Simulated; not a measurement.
# Scatterers in a linear In chain, part 6 of 6

Wanted: T(E), conductance and thermopower of the chain with each of a few defects.

DFT LDA, plane waves, PAW; relaxation of a chain's period (the session's first sound run).

So far, conductance of the junction (G₀): step 5 (the open system, 12 atoms, defect one In replaced by C) 1.73; step 8 (the open system, 14 atoms, defect HH set into the chain) 1.10; step 11 (transmission, 13 atoms, defect Li placed at the side, bridge site) 1.41.

### Step 13. The same system on other settings: output.transmission.temperature = 150.0

This step: DFT LDA, plane waves, PAW; transmission of a junction in a chain; changed: output.transmission.temperature = 150.0.

System of this step: linear In chain, one In replaced by C. The cell holds 12 atoms: 11 In and 1 C. Cell: a = 7.500 Å, b = 7.500 Å, c = 31.014 Å, α = 90.0°, β = 90.0°, γ = 90.0°. Regions: held atoms, 7 atoms (7 In); free atoms, 5 atoms (4 In and 1 C). Vacuum lies along a and b. The structure's axis is c.

The atoms of the transmission run (one In replaced by C) are kept and the input is varied, to see whether the result depends on it. The ELF is not written this time.

File input.yaml:

```yaml
crystal:
  lattice:
    - [7.5, 0.0, 0.0]
    - [0.0, 7.5, 0.0]
    - [0.0, 0.0, 31.013661297]
  atoms:
    - { symbol: In, position: [0.5, 0.5, 0.0] }
    - { symbol: In, position: [0.5, 0.5, 0.086525475] }
    - { symbol: In, position: [0.5, 0.5, 0.17305095] }
    - { symbol: In, position: [0.5, 0.5, 0.259576425] }
    - { symbol: In, position: [0.5, 0.5, 0.3489777783] }
    - { symbol: In, position: [0.5, 0.5, 0.4369817206] }
    - { symbol: C, position: [0.5, 0.5, 0.5] }
    - { symbol: In, position: [0.5, 0.5, 0.5630182794] }
    - { symbol: In, position: [0.5, 0.5, 0.6510222217] }
    - { symbol: In, position: [0.5, 0.5, 0.740423575] }
    - { symbol: In, position: [0.5, 0.5, 0.82694905] }
    - { symbol: In, position: [0.5, 0.5, 0.913474525] }
kpoints:
  mp_grid: { grid: [1, 1, 4] }
scf:
  occupations: { method: fermi_dirac, width: 0.05 }
hamiltonian:
  xc: lda
output:
  transmission:
    e_range: [-2, 2]
    de: 0.035
    kmesh: [1, 1]
    reduced_basis: true
    leads: [[11, 0]]
    temperature: 150.0
  dos: { projected: true, e_range: [-4, 3] }
  write_potential: true
  write_density: true
  volumetric_format: npy
```

On the command line:

```console
dft run input.yaml --threads 4 --pin off --max-ram 8192MiB --backend cpu --events-out ev --progress --plain --runs-dir out
```

Numbers of over 12 decimals in the logs are rounded to 6 here.

Log:

```text
[...]
Crystal: 12 atoms, lattice volume = 1744.518 Å³
Basis set: ecut = 420 eV, 34127 PW (Γ)
Bands: 89, of which v1, the nominal top of the filled ones, is band 74 counted from 1 (73 counted from 0)
Symmetry: 16 space group operations
[...]
k-points: 3 of 4
[...]
SCF iter   1: F=—  HF=-60250.533171 eV  |F-HF|=—  |Δ(HF+E_count)|=         —  Δρ=3.98e-3  dr2=3.40e0  ethr=1.77e-3  ⟨swp⟩=6.0  Hψ=931  notcnv=0
[...]
SCF iter  11: F=-60250.362377 eV  HF=-60250.362377 eV  |F-HF|=3.04e-8  |Δ(HF+E_count)|=   1.08e-8  Δρ=7.43e-7  dr2=4.26e-8  ethr=6.80e-11  ⟨swp⟩=11.0  Hψ=693  notcnv=0
SCF 1 converged in 11 iterations: F = -60250.362377 eV  dr2 = 4.26e-8
[...]
transmission: 39 of 234 steps passed
transmission: 78 of 234 steps passed
[...]
transmission: 234 of 234 steps passed
[...]
SCF converged after 11 iterations
Free energy (F): -60250.362377 eV
[...]
Internal energy: -60250.205683 eV  (E = F + TS)
E sigma→0 (E₀):  -60250.284030 eV
Entropy (-TS):   -0.156694 eV (-13.058 meV/atom)
Fermi energy:    -1.589648 eV
[...]
--- Band table (eV) ---
  k-point 0: bands = [... 70 lower, -1.7919, -1.7919, -1.6862, -1.6862, -1.3304, -1.3304, -1.1251, -1.1251, ... 11 higher]
  k-point 1: bands = [... 70 lower, -1.8074, -1.8074, -1.6467, -1.6467, -1.4031, -1.4031, -1.0368, -1.0368, ... 11 higher]
  k-point 2: bands = [... 70 lower, -1.8185, -1.7581, -1.5955, -1.5955, -1.4746, -1.4746, -1.3812, -0.9424, ... 11 higher]
--- Transmission ---
  basis      : 497 plane waves across, 39 finite elements along
  points     : 1, standing for a mesh of 1 x 1
[...]
channels       : 3.000000e0 a spin
    conductance    : none, the energies end too early or step too widely for 150 K: set another output.transmission.e_range or a lower de, or, where they end at an eighth of basis.ecutwfc, a higher one
  junction   : crystal 0 to crystal 0, 0.64 to 28.97 Å
    transmission   : 1.761483e0 a spin
[...]
```

Run time: 49 s. Hardware: 4 threads of Arm Neoverse V1, shared host; peak memory 2.6 GiB; 3 min of CPU time.

This step gave:

```yaml
energy_at_zero_smearing: -60250.2840 eV
transmission_at_the_energy_nearest_the_fermi_level_one_spin: 1.761
step_of_the_lead_s_hamiltonian: 37.4 meV
```

The transmission, one spin by energy, zero at the Fermi level:

| energy (eV) | transmission, one spin |
| --- | --- |
| -2.000 | 0.809 |
| -1.895 | 0.810 |
| -1.790 | 0.808 |
| -1.685 | 0.801 |
| -1.615 | 0.792 |
| -1.510 | 0.760 |
| -1.405 | 0.646 |
| -1.300 | 0 |
| -1.195 | 0 |
| -1.090 | 0 |
| -0.985 | 0 |
| -0.915 | 0 |
| -0.810 | 0.674 |
| -0.705 | 0.783 |
| -0.600 | 0.797 |
| -0.495 | 0.793 |
| -0.390 | 0.784 |
| -0.285 | 0.786 |
| -0.215 | 0.932 |
| -0.110 | 1.48 |
| -0.005 | 1.76 |
| 0.100 | 1.69 |
| 0.205 | 1.56 |
| 0.310 | 1.48 |
| 0.415 | 1.45 |
| 0.485 | 1.44 |
| 0.590 | 1.45 |
| 0.695 | 1.46 |
| 0.800 | 1.46 |
| 0.905 | 1.45 |
| 1.010 | 1.44 |
| 1.115 | 1.42 |
| 1.185 | 1.40 |
| 1.290 | 1.39 |
| 1.395 | 1.37 |
| 1.500 | 1.37 |
| 1.605 | 1.37 |
| 1.710 | 1.39 |
| 1.815 | 1.41 |
| 1.885 | 1.43 |

The open channels of the lead, one spin by energy, zero at the Fermi level:

| energy (eV) | open channels of the lead, one spin |
| --- | --- |
| -2.000 | 1 |
| -1.895 | 1 |
| -1.790 | 1 |
| -1.685 | 1 |
| -1.615 | 1 |
| -1.510 | 1 |
| -1.405 | 1 |
| -1.300 | 0 |
| -1.195 | 0 |
| -1.090 | 0 |
| -0.985 | 0 |
| -0.915 | 0 |
| -0.810 | 1 |
| -0.705 | 1 |
| -0.600 | 1 |
| -0.495 | 1 |
| -0.390 | 1 |
| -0.285 | 3 |
| -0.215 | 3 |
| -0.110 | 3 |
| -0.005 | 3 |
| 0.100 | 3 |
| 0.205 | 3 |
| 0.310 | 3 |
| 0.415 | 3 |
| 0.485 | 3 |
| 0.590 | 3 |
| 0.695 | 3 |
| 0.800 | 3 |
| 0.905 | 3 |
| 1.010 | 3 |
| 1.115 | 3 |
| 1.185 | 3 |
| 1.290 | 3 |
| 1.395 | 3 |
| 1.500 | 3 |
| 1.605 | 3 |
| 1.710 | 3 |
| 1.815 | 3 |
| 1.885 | 3 |

It took 49 s against 44 s for the run it varies; the program gives no conductance for this window, step and temperature, so that result is lost.

The transmission at the energy nearest the Fermi level, one spin, channels at the energy nearest the Fermi level, one spin and step of the lead's Hamiltonian stay within 0.2 % plus 0.001 of the run it varies.

### Step 14. What came out

```
conductance of the perfect wire                 : 3.00 G₀
conductance, one In replaced by C               : 1.73 G₀
thermopower, one In replaced by C               : -2.92 μV/K
conductance, HH set into the chain              : 1.10 G₀
thermopower, HH set into the chain              : 1.29 μV/K
conductance, Li placed at the side, bridge site : 1.41 G₀
thermopower, Li placed at the side, bridge site : 2.06 μV/K
```

In words: The lowest conductance comes with HH set into the chain (1.10 G₀) and the highest with one In replaced by C (1.73 G₀). With one In replaced by C, 58 % of the conductance of that run's own lead (3.00 G₀) is left. With HH set into the chain, 37 % of the conductance of that run's own lead (3.00 G₀) is left. With Li placed at the side, bridge site, 47 % of the conductance of that run's own lead (3.00 G₀) is left. Transport is coherent and elastic here: the atoms are frozen, so scattering by vibrations plays no part. With Li placed at the side, bridge site several atoms of the wire itself moved far in the relaxation, so the changed stretch between the held leads may scatter as well as the defect. Adsorbates are named by the site where they were placed; the distances after each relaxation show where they ended. The free region is short: held atoms still bear up to 1.0 eV/Å after a relaxation, and in that cell it isn't centred on the defect. In 3 runs the program finds the step of the lead's Hamiltonian too large, so longer leads may change the transmission. The box is narrow for bonds this long, so the chain feels its sideways images. The adsorbed Li moved by 1.3 Å in the relaxation, so the site named is where it was put. A cell with an odd number of electrons ran without spin; a level of the scatterer near the Fermi level could split if spin were allowed. The program marked the mesh across the current as unconverged: one point across may be too few, as where atoms come near their images or a face has no vacuum. The lead's cell of one atom keeps the chain straight and evenly spaced; a zigzag or dimerised form may lie lower.

[Logs are printed without paths, hosts, clocks, repeated set-up lines and the standing remarks that a program may print on its own settings, such as how far it seeks lower states.]

[Hosts, paths, dates, database ids (printed as entryN), source tags and the programs' standing remarks are cut or masked in the printed files.]
